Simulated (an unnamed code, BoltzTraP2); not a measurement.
# Strain and the band edges of NaLuSe2 (invented, CuAu-ordered zincblende type)

Wanted: volume and shear deformation potentials of NaLuSe2 (invented, CuAu-ordered zincblende type), with elastic constants from the same runs. The cell was relaxed beforehand at this level; its volume lies 16.8 % under that of the starting entry.

Calculated with the unnamed code; DFT PBEsol, scalar-relativistic, plane waves, PAW.

**1. Set-up**

Symmetry: P-4m2, No. 115, tetragonal system. Conventional cell: a = 4.315 Å, b = 4.315 Å, c = 6.851 Å, α = 90.00°, β = 90.00°, γ = 90.00°. Nearest to Na lie 4 Se at 2.86 Å. Lu has 4 Se at 2.65 Å nearest. Nearest to Se lie 2 Lu at 2.65 Å and 2 Na at 2.86 Å. Farther neighbours and most contacts between anions are not listed.

**2. Tighter thresholds**

The runs that follow take small differences, which need a base closer to rest than an ordinary relaxation gives.

input.yaml reads:

```yaml
crystal:
  lattice:
    - [4.3145705579, 0.0, 0.0]
    - [0.0, 4.3145705579, 0.0]
    - [0.0, 0.0, 6.8505485307]
  atoms:
    - { symbol: Na, position: [0.0, 0.0, 0.0] }
    - { symbol: Lu, position: [0.5, 0.5, 0.5] }
    - { symbol: Se, position: [0.0, 0.5, 0.2749639394] }
    - { symbol: Se, position: [0.5, 0.0, 0.7250360606] }
kpoints:
  mp_grid: { grid: [6, 6, 4] }
hamiltonian:
  xc: pbesol
scf:
  occupations: { method: fixed }
output:
  forces: true
  stress: true
  eigenvalues: true
relax:
  adjacent_minimum: "off"
  f_tol: 0.001
  max_steps: 60
  cell: { stress_tol: 0.01 }
```

Started as:

```bash
> dft run input.yaml --threads 2 --pin off --max-ram 5120MiB --backend cpu --events-out ev --progress --plain --runs-dir out
```

Numbers of over 12 decimals in the logs are rounded to 6 here.

What it wrote:

```text
Engine: dft, aarch64-unknown-linux-gnu
Pseudopotentials: kind: paw
Pseudopotential: Na, paw, valence charge 9, recommended cutoff 420 eV (normal), Na.paw
Pseudopotential: Lu, paw, valence charge 25, recommended cutoff 420 eV (normal), Lu.paw
Pseudopotential: Se, paw, valence charge 16, recommended cutoff 420 eV (normal), Se.paw
Functional definition: PBEsol
  exchange = pbesol_x
[...]
F+E_penalty+E_count = -26941.19628789 eV   max|allowed force component| = 5.246e-4 eV/Å   (the final SCF, on the basis selected at the relaxed cell)
  cell:  # Å, volume = 127.5265 Å³
    - [4.3145705579, 0.0, 0.0]
    - [0.0, 4.3145705579, 0.0]
    - [0.0, 0.0, 6.8505485307]
  atoms:
    - { symbol: Na, position: [0.0, 0.0, 0.0] }
    - { symbol: Lu, position: [0.5, 0.5, 0.500000] }
    - { symbol: Se, position: [0.0, 0.5, 0.274964] }
    - { symbol: Se, position: [0.5, 0.0, 0.725036] }
[key lines of the parts left out:]
SCF converged after 10 iterations
Free energy (F): -26941.196288 eV
Fermi energy:    4.527195 eV
P = ⅓ Tr σ = -0.0000 GPa (-0.000 kbar)
```

The job ended after 28 s (2 threads of Arm Neoverse V1, shared host; peak memory 0.44 GiB; 52 s of CPU time).

Little changed from the start: no atom moved by 0.005 Å and no cell edge by 0.1 %.

Numbers from this step:

```yaml
free_energy: -26941.1963 eV
pressure: -1.95e-5 GPa
energy_per_atom: -6735.2991 eV
volume_per_atom: 31.88 Å³
vbm_k: 0, 0, -0.5
cbm_k: 0, 0, 0
gap_on_the_ground_state_mesh: 2.642 eV
direct_gap_on_the_ground_state_mesh: 2.694 eV
```

**3. Effective masses**

The curvature is taken from levels at small steps around each extremum, in 13 directions and at two step lengths.

input.yaml, the sections that differ from step 2:

```yaml
scf:
  occupations: { method: gaussian, width: 0.01 }
  n_extra_bands: 10
output:
  eigenvalues: true
  eigenstates:
    kpoints:
      - [0.0, 0.0, 0.0]
      - [0.005493482, 0.0, 0.0]
      - [0.0, 0.005493482, 0.0]
      - [0.0, 0.0, 0.008722389]
      - [0.003884478, 0.003884478, 0.0]
      - [0.003884478, -0.003884478, 0.0]
      - [0.003884478, 0.0, 0.006167661]
      - [0.003884478, 0.0, -0.006167661]
      [... 204 more points cut here ...]
checkpoint:
  read: start.run
  write: ck
  compress: false
  write_wavefunctions: false
  write_every: 100000
# crystal, kpoints, hamiltonian: as in step 2
# relax: removed
```

What it wrote:

```text
Warning: checkpoint.read: basis.xc_grid differs: saved 2, current 1 (points along each axis for each point of the dense box; where the key is left out runs that use forces, runs that use the stress, dielectric runs by a finite field, finite-displacement phonons, runs of phonons.displacement_patterns under a GGA or a meta-GGA, phonons by method: dfpt, dielectric runs by the response, runs on support functions, runs on [...]
[...]
--- Band table (eV; the first three rows and the last of 30) ---
  k-point 0: bands = [... 29 lower, 3.4159, 3.4563, 4.4753, 4.4753, 7.1695, 8.1602, 8.1837, 9.0358, ... 6 higher]
  k-point 1: bands = [... 29 lower, 3.3981, 3.3981, 4.5016, 4.5016, 7.4812, 8.2768, 8.5096, 9.0386, ... 6 higher]
  k-point 2: bands = [... 29 lower, 3.3811, 3.3811, 4.5272, 4.5272, 7.7171, 8.6337, 9.0413, 9.2346, ... 6 higher]
  k-point 29: bands = [... 29 lower, 3.2257, 3.6533, 3.8389, 3.8389, 7.4696, 7.4696, 9.1133, 9.1514, ... 6 higher]
[key lines of the parts left out:]
SCF converged after 2 iterations
Free energy (F): -26941.196289 eV
Fermi energy:    5.848349 eV
```

Elapsed: 87 s, on 2 threads; peak memory 0.76 GiB.

Numbers from this step:

- gap: 2.642 eV
- least direct gap at the extrema: 2.694 eV

Principal masses from central differences at 0.008 and 0.03 1/Å; none where several bands meet, where no mass tensor could be fitted or where the gap at the point is too small for a parabola. Band extrema:

```tsv
band	point	k1	k2	k3	valleys in the zone	degeneracy	E - E_VBM (eV)	direct gap there (eV)	m1 (m_e)	m2 (m_e)	m3 (m_e)	DOS mass of one valley (m_e)	conductivity mass (m_e)	non-parabolicity (1/eV)
conduction	Γ	0	0	0	1	1	2.642	2.694	0.296	0.296	0.489	0.35	0.341	-
conduction	M	-0.5	-0.5	0	1	2	2.748	3.249	-	-	-	-	-	-
valence	Z	0	0	-0.5	1	2	0	3.19	-	-	-	-	-	-
valence	M	-0.5	-0.5	0	1	1	-0.5011	3.249	0.956	6.85	6.85	3.55	2.24	-
```

The refined gap is 2.642 eV, within a few meV of the value on the ground-state mesh. Spin–orbit coupling is left out, and with these heavy atoms it can move the edges and change the masses.

**4. Strained cell: uniform, +0.5 %**

Uniform scaling of the cell gives the volume potentials and the stiffness against it.

The cell differs from the one that the last finished run ended in (a 4.315 → 4.336 Å, b 4.315 → 4.336 Å, c 6.851 → 6.885 Å).

input.yaml reads:

```yaml
crystal:
  lattice:
    - [4.3361434107, 0.0, 0.0]
    - [0.0, 4.3361434107, 0.0]
    - [0.0, 0.0, 6.8848012734]
  atoms:
    - { symbol: Na, position: [0.0, 0.0, 0.0] }
    - { symbol: Lu, position: [0.5, 0.5, 0.5] }
    - { symbol: Se, position: [0.0, 0.5, 0.2749639394] }
    - { symbol: Se, position: [0.5, 0.0, 0.7250360606] }
kpoints:
  mp_grid: { grid: [4, 4, 4] }
hamiltonian:
  xc: pbesol
scf:
  occupations: { method: gaussian, width: 0.01 }
  n_extra_bands: 8
output:
  forces: true
  stress: true
  eigenvalues: true
  eigenstates: { kpoints: [[0.0, 0.0, 0.0], [0.5, 0.5, 0.0], [0.0, 0.0, 0.5]] }
  write_potential: true
  volumetric_format: npy
relax:
  adjacent_minimum: "off"
  f_tol: 0.002
  max_steps: 30
```

What it wrote:

```text
[...]
--- Relaxed structure (4 steps of the walk, 4 accepted, 0 SCFs on fresh bases) ---
  F+E_penalty+E_count = -26941.18980227 eV   max|allowed force component| = 4.714e-4 eV/Å
  atoms:
    - { symbol: Na, position: [0, 0.0, 0.0] }
    - { symbol: Lu, position: [0.500000, 0.500000, 0.500000] }
    - { symbol: Se, position: [0, 0.500000, 0.276639] }
    - { symbol: Se, position: [0.500000, 0.0, 0.723361] }
[key lines of the parts left out:]
SCF converged after 3 iterations
Free energy (F): -26941.189802 eV
Fermi energy:    5.693952 eV
P = ⅓ Tr σ = -0.4070 GPa (-4.070 kbar)
```

Elapsed: 41 s, on 2 threads; peak memory 0.42 GiB.

The steps of the relaxation:

```tsv
step	energy less that of the first step (eV)	largest force component (eV/Å)
1	0.0000	0.0824
2	-0.0004	0.0622
3	-0.0009	0.0005
4	-0.0009	0.0005
```

The run keeps the 8 symmetry operations that it works with, so distortions that break them were not tested.

The atoms that moved most (Å):

```tsv
atom	dx	dy	dz	length
Se4	0.000	0.000	-0.012	0.012
Se3	0.000	0.000	0.012	0.012
```

Final coordinates:

```xyz
4
Lattice="4.3361 0.0000 0.0000 0.0000 4.3361 0.0000 0.0000 0.0000 6.8848" Properties=species:S:1:pos:R:3 pbc="T T T"
Na    0.0000    0.0000    0.0000
Lu    2.1681    2.1681    3.4424
Se    0.0000    2.1681    1.9046
Se    2.1681    0.0000    4.9802
```

A gap read on the k-mesh alone can miss the band edges.

From the run's Fermi level; bands 1 to 33 are filled. Levels at the listed points:

```tsv
k1	k2	k3	band 31 (eV)	band 32 (eV)	band 33 (eV)	band 34 (eV)	band 35 (eV)	band 36 (eV)
0	0	0	-2.366	-1.35	-1.35	1.303	2.329	2.381
0.5	0.5	0	-1.941	-1.941	-1.783	1.451	1.451	2.761
0	0	0.5	-2.447	-1.303	-1.303	1.868	2.82	3.18
```

The pressure is -0.41 GPa.

**5. Strained cell: uniform, -0.5 %**

The opposite sign, so that central differences cancel the even orders.

The cell differs from the one that the last finished run ended in (a 4.336 → 4.293 Å, b 4.336 → 4.293 Å, c 6.885 → 6.816 Å).

input.yaml, as its differences from that of step 4:

```diff
@@ -2,5 +2,5 @@
   lattice:
-    - [4.3361434107, 0.0, 0.0]
-    - [0.0, 4.3361434107, 0.0]
-    - [0.0, 0.0, 6.8848012734]
+    - [4.2929977051, 0.0, 0.0]
+    - [0.0, 4.2929977051, 0.0]
+    - [0.0, 0.0, 6.816295788]
   atoms:
```

What it wrote:

```text
[...]
Crystal: 4 atoms, lattice volume = 125.623 Å³
Basis set: ecut = 420 eV, 2471 PW (Γ), exchange–correlation on 60×60×96 points (8 copies of the dense FFT grid, shifted against one another)
Bands: 41, of which v1, the nominal top of the filled ones, is band 33 counted from 1 (32 counted from 0)
Symmetry: 8 space group operations
[...]
k-point 17: bands = [... 29 lower, 3.3570, 3.7623, 3.9700, 3.9700, 7.6047, 7.6047, 9.3048, 9.3263, ... 4 higher]
--- Relaxed structure (4 steps of the walk, 4 accepted, 0 SCFs on fresh bases) ---
  F+E_penalty+E_count = -26941.18942326 eV   max|allowed force component| = 7.861e-4 eV/Å
  atoms:
    - { symbol: Na, position: [0, 0.0, 0.0] }
    - { symbol: Lu, position: [0.5, 0.5, 0.5] }
    - { symbol: Se, position: [0, 0.5, 0.273367] }
    - { symbol: Se, position: [0.5, 0.0, 0.726633] }
[key lines of the parts left out:]
SCF converged after 4 iterations
Free energy (F): -26941.189423 eV
Fermi energy:    6.009508 eV
P = ⅓ Tr σ = 0.4657 GPa (4.657 kbar)
```

Elapsed: 42 s, on 2 threads; peak memory 0.41 GiB.

Relaxation path:

```tsv
step	energy less that of the first step (eV)	largest force component (eV/Å)
1	0.0000	0.0844
2	-0.0004	0.0654
3	-0.0009	0.0009
4	-0.0009	0.0008
```

The run keeps the 8 symmetry operations that it works with, so distortions that break them were not tested.

The atoms that moved most (Å):

```tsv
atom	dx	dy	dz	length
Se4	0.000	0.000	0.011	0.011
Se3	0.000	0.000	-0.011	0.011
```

The relaxed structure:

```
Na Lu Se
1.0
     4.29300    0.00000    0.00000
     0.00000    4.29300    0.00000
     0.00000    0.00000    6.81630
Na Lu Se
1 1 2
Direct
  0.00000 0.00000 0.00000
  0.50000 0.50000 0.50000
  0.00000 0.50000 0.27337
  0.50000 0.00000 0.72663
```

From the run's Fermi level; bands 1 to 33 are filled. Levels at the listed points:

```tsv
k1	k2	k3	band 31 (eV)	band 32 (eV)	band 33 (eV)	band 34 (eV)	band 35 (eV)	band 36 (eV)
0	0	0	-2.419	-1.395	-1.395	1.339	2.29	2.294
0.5	0.5	0	-2.002	-2.002	-1.861	1.401	1.401	2.706
0	0	0.5	-2.487	-1.339	-1.339	1.868	2.75	3.205
```

The pressure is 0.47 GPa.

From the first step to the last the energy fell by 0.001 eV, and the largest move was 0.011 Å (Se4 and 1 other atom alike).

**6. Strained cell: along x, +0.5 %**

A stretch along x gives the potentials and stresses for that axis.

The cell differs from the one that the last finished run ended in (a 4.293 → 4.336 Å, b 4.293 → 4.315 Å, c 6.816 → 6.851 Å).

input.yaml, as its differences from that of step 5:

```diff
@@ -2,5 +2,5 @@
   lattice:
-    - [4.2929977051, 0.0, 0.0]
-    - [0.0, 4.2929977051, 0.0]
-    - [0.0, 0.0, 6.816295788]
+    - [4.3361434107, 0.0, 0.0]
+    - [0.0, 4.3145705579, 0.0]
+    - [0.0, 0.0, 6.8505485307]
   atoms:
```

What it wrote:

```text
[...]
Crystal: 4 atoms, lattice volume = 128.164 Å³
Basis set: ecut = 420 eV, 2515 PW (Γ), exchange–correlation on 60×60×96 points (8 copies of the dense FFT grid, shifted against one another)
Bands: 41, of which v1, the nominal top of the filled ones, is band 33 counted from 1 (32 counted from 0)
Symmetry: 4 space group operations
[...]
k-point 26: bands = [... 29 lower, 3.1825, 3.6207, 3.7919, 3.8066, 7.4207, 7.4352, 9.0358, 9.0944, ... 4 higher]
--- Relaxed structure (4 steps of the walk, 3 accepted, 0 SCFs on fresh bases) ---
  F+E_penalty+E_count = -26941.19185327 eV   max|allowed force component| = 1.141e-3 eV/Å
  atoms:
    - { symbol: Na, position: [0.0, 0.0, -0.000481252] }
    - { symbol: Lu, position: [0.5, 0.5, 0.499564] }
    - { symbol: Se, position: [0.0, 0.5, 0.275971] }
    - { symbol: Se, position: [0.5, 0.0, 0.724946] }
[key lines of the parts left out:]
SCF converged after 6 iterations
Free energy (F): -26941.191853 eV
Fermi energy:    5.803297 eV
P = ⅓ Tr σ = -0.1299 GPa (-1.299 kbar)
```

Wall time 51 s (2 threads); peak memory 0.44 GiB; 86 s of CPU time.

Relaxation path:

```tsv
step	energy less that of the first step (eV)	largest force component (eV/Å)
1	0.0000	0.0652
2	0.0002	0.1020
3	-0.0003	0.0108
4	-0.0003	0.0011
```

Relaxation step 2 was tried and not accepted.

Forces are held to the 4 operations that the run works with; a distortion that breaks them can't arise in this run.

Final coordinates:

```xyz
4
Lattice="4.3361 0.0000 0.0000 0.0000 4.3146 0.0000 0.0000 0.0000 6.8505" Properties=species:S:1:pos:R:3 pbc="T T T"
Na    0.0000    0.0000   -0.0033
Lu    2.1681    2.1573    3.4223
Se    0.0000    2.1573    1.8906
Se    2.1681    0.0000    4.9663
```

From the run's Fermi level; bands 1 to 33 are filled. Levels at the listed points:

```tsv
k1	k2	k3	band 31 (eV)	band 32 (eV)	band 33 (eV)	band 34 (eV)	band 35 (eV)	band 36 (eV)
0	0	0	-2.387	-1.393	-1.358	1.308	2.316	2.347
0.5	0.5	0	-1.973	-1.956	-1.812	1.423	1.43	2.743
0	0	0.5	-2.46	-1.342	-1.308	1.859	2.804	3.176
```

**7. Strained cell: along x, -0.5 %**

The same strain reversed: the difference of the two runs gives the linear term.

The cell differs from the one that the last finished run ended in (a 4.336 → 4.293 Å).

input.yaml, as its differences from that of step 6:

```diff
@@ -2,3 +2,3 @@
   lattice:
-    - [4.3361434107, 0.0, 0.0]
+    - [4.2929977051, 0.0, 0.0]
     - [0.0, 4.3145705579, 0.0]
```

What it wrote:

```text
[...]
Crystal: 4 atoms, lattice volume = 126.889 Å³
Basis set: ecut = 420 eV, 2487 PW (Γ), exchange–correlation on 60×60×96 points (8 copies of the dense FFT grid, shifted against one another)
Bands: 41, of which v1, the nominal top of the filled ones, is band 33 counted from 1 (32 counted from 0)
Symmetry: 4 space group operations
[...]
k-point 26: bands = [... 29 lower, 3.2733, 3.6903, 3.8749, 3.8899, 7.5074, 7.5218, 9.1776, 9.2294, ... 4 higher]
--- Relaxed structure (4 steps of the walk, 3 accepted, 0 SCFs on fresh bases) ---
  F+E_penalty+E_count = -26941.19166245 eV   max|allowed force component| = 1.500e-3 eV/Å
  atoms:
    - { symbol: Na, position: [0.0, 0.0, 0.000511216] }
    - { symbol: Lu, position: [0.5, 0.5, 0.500426] }
    - { symbol: Se, position: [0.0, 0.5, 0.273989] }
    - { symbol: Se, position: [0.5, 0.0, 0.725074] }
[key lines of the parts left out:]
SCF converged after 6 iterations
Free energy (F): -26941.191662 eV
Fermi energy:    5.914604 eV
P = ⅓ Tr σ = 0.1582 GPa (1.582 kbar)
```

It took 47 s on 2 threads; peak memory 0.44 GiB.

The steps of the relaxation:

```tsv
step	energy less that of the first step (eV)	largest force component (eV/Å)
1	0.0000	0.0679
2	0.0002	0.1008
3	-0.0003	0.0112
4	-0.0003	0.0015
```

Relaxation step 2 was tried and not accepted.

Forces are held to the 4 operations that the run works with; a distortion that breaks them can't arise in this run.

The relaxed structure:

```cif
data_structure
_symmetry_space_group_name_H-M 'P 1'
_symmetry_Int_Tables_number 1
_cell_length_a 4.2930
_cell_length_b 4.3146
_cell_length_c 6.8505
_cell_angle_alpha 90.000
_cell_angle_beta 90.000
_cell_angle_gamma 90.000
_cell_volume 126.89
loop_
_atom_site_label
_atom_site_type_symbol
_atom_site_fract_x
_atom_site_fract_y
_atom_site_fract_z
_atom_site_occupancy
Na1 Na 0.00000 0.00000 0.00051 1
Lu2 Lu 0.50000 0.50000 0.50043 1
Se3 Se 0.00000 0.50000 0.27399 1
Se4 Se 0.50000 0.00000 0.72507 1
```

From the run's Fermi level; bands 1 to 33 are filled. Levels at the listed points:

```tsv
k1	k2	k3	band 31 (eV)	band 32 (eV)	band 33 (eV)	band 34 (eV)	band 35 (eV)	band 36 (eV)
0	0	0	-2.415	-1.405	-1.369	1.316	2.288	2.308
0.5	0.5	0	-2.004	-1.987	-1.85	1.405	1.412	2.707
0	0	0.5	-2.47	-1.352	-1.316	1.86	2.748	3.192
```

(Continued in part 2 of 2.)

[Launcher and loader lines and one remark on files are left out of these logs.]

[Logs are printed without paths, hosts, clocks, repeated set-up lines and the standing remarks that a program may print on its own settings, such as how far it seeks lower states.]

[Hosts, paths, dates, database ids (printed as entryN), source tags and the programs' standing remarks are cut or masked in the printed files.]
